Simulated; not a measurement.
Computed results, one entry a study.

```
! title: SnI2 (model cell, started as fluorite): the cell at rest
! method: DFT LDA, scalar-relativistic, plane waves, PAW
! program: unnamed code
! settings of one run: cutoff 420 eV, 12×12×12 k-mesh, fixed occupations
! cost: 5 runs, 11 s in all on 8 threads of Arm Neoverse V2, shared host (the runs of this entry)
! notes: The structure was built from a prototype and need not be the compound’s stable phase. Spin-orbit coupling is left out, which can matter for the heavy elements here. The starting cell was built on a prototype and not taken from a measurement, so the phase need not exist.
! space group after relaxation (within 0.01 Å): Fm-3m
! lattice constant a: 7.606 Å
! lattice constant b: 7.606 Å
! lattice constant c: 7.606 Å
! volume per atom: 36.7 Å³
! gap on the k-mesh: 1.22 eV
CELL_PARAMETERS angstrom
0.00000 3.80289 3.80289
3.80289 0.00000 3.80289
3.80289 3.80289 0.00000
ATOMIC_POSITIONS crystal
Sn 0.00000 0.00000 0.00000
I 0.25000 0.25000 0.25000
I 0.75000 0.75000 0.75000
```

[Logs are printed without paths, hosts, clocks, repeated set-up lines and the standing remarks that a program may print on its own settings, such as how far it seeks lower states.]

[Hosts, paths, dates, database ids (printed as entryN), source tags and the programs' standing remarks are cut or masked in the printed files.]
